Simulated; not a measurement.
Entries from a set of simulations; values are calculated unless marked as measured.

### 1T-SbTeI monolayer in a perpendicular field

The cell holds 3 atoms: 1 I, 1 Sb and 1 Te. Its edges and angles: a = 4.240 Å, b = 4.240 Å, c = 21.746 Å, α = 90.0°, β = 90.0°, γ = 120.0°. Vacuum lies along c.

```xyz
3
Lattice="4.2401 0.0000 0.0000 -2.1201 3.6721 0.0000 0.0000 0.0000 21.7458" Properties=species:S:1:pos:R:3
I     2.1201    1.2240    9.0000
Sb    0.0000    0.0000   11.0448
Te    0.0000    2.4480   12.7458
```

```
method                                                  : plane-wave DFT, PBE-D3(BJ), built-in PAW (and 3 further levels or steps)
program                                                 : unnamed code
settings of one run                                     : cutoff 420 eV, 12×12×1 k-mesh, smearing width 0.02585 eV, 1 layers, stack 1T-SbTeI monolayer
cost                                                    : 10 runs, 6.7 min in all on 4 threads of Arm Neoverse V1, shared host (the runs of this entry)
notes                                                   : The program’s warnings: xc potential rough in thin density. Semilocal functionals give gaps that are too small, and excitons are not included. The field series itself is without spin-orbit coupling.
gap without field                                       : 1.27 eV
ionisation energy, upper face                           : 5.09 eV
electron affinity, upper face                           : 3.82 eV
step between the vacuum levels                          : -0.456 eV
equivalent conductor thickness, atoms held              : 6.12 Å
largest split over 2k that stays linear in k at 0 V/Å   : 1.10 eV Å
largest split over 2k that stays linear in k at 0.1 V/Å : 1.08 eV Å
```

The induced dipole equals that of a perfect conductor 6.12 Å thick, while the outer atoms lie 3.75 Å apart; an out-of-plane ε follows only once a thickness t is chosen, by 1 − 1/ε = 6.12 Å / t. The two faces differ: the vacuum level above lies 0.46 eV lower than the one below.

[Logs are printed without paths, hosts, clocks, repeated set-up lines and the standing remarks that a program may print on its own settings, such as how far it seeks lower states.]

[Hosts, paths, dates, database ids (printed as entryN), source tags and the programs' standing remarks are cut or masked in the printed files.]

[Maps of the electrostatic potential energy from the program leave out the sawtooth potential of an applied field or a dipole correction, so their vacuum need not be flat; planar profiles and work functions include it.]
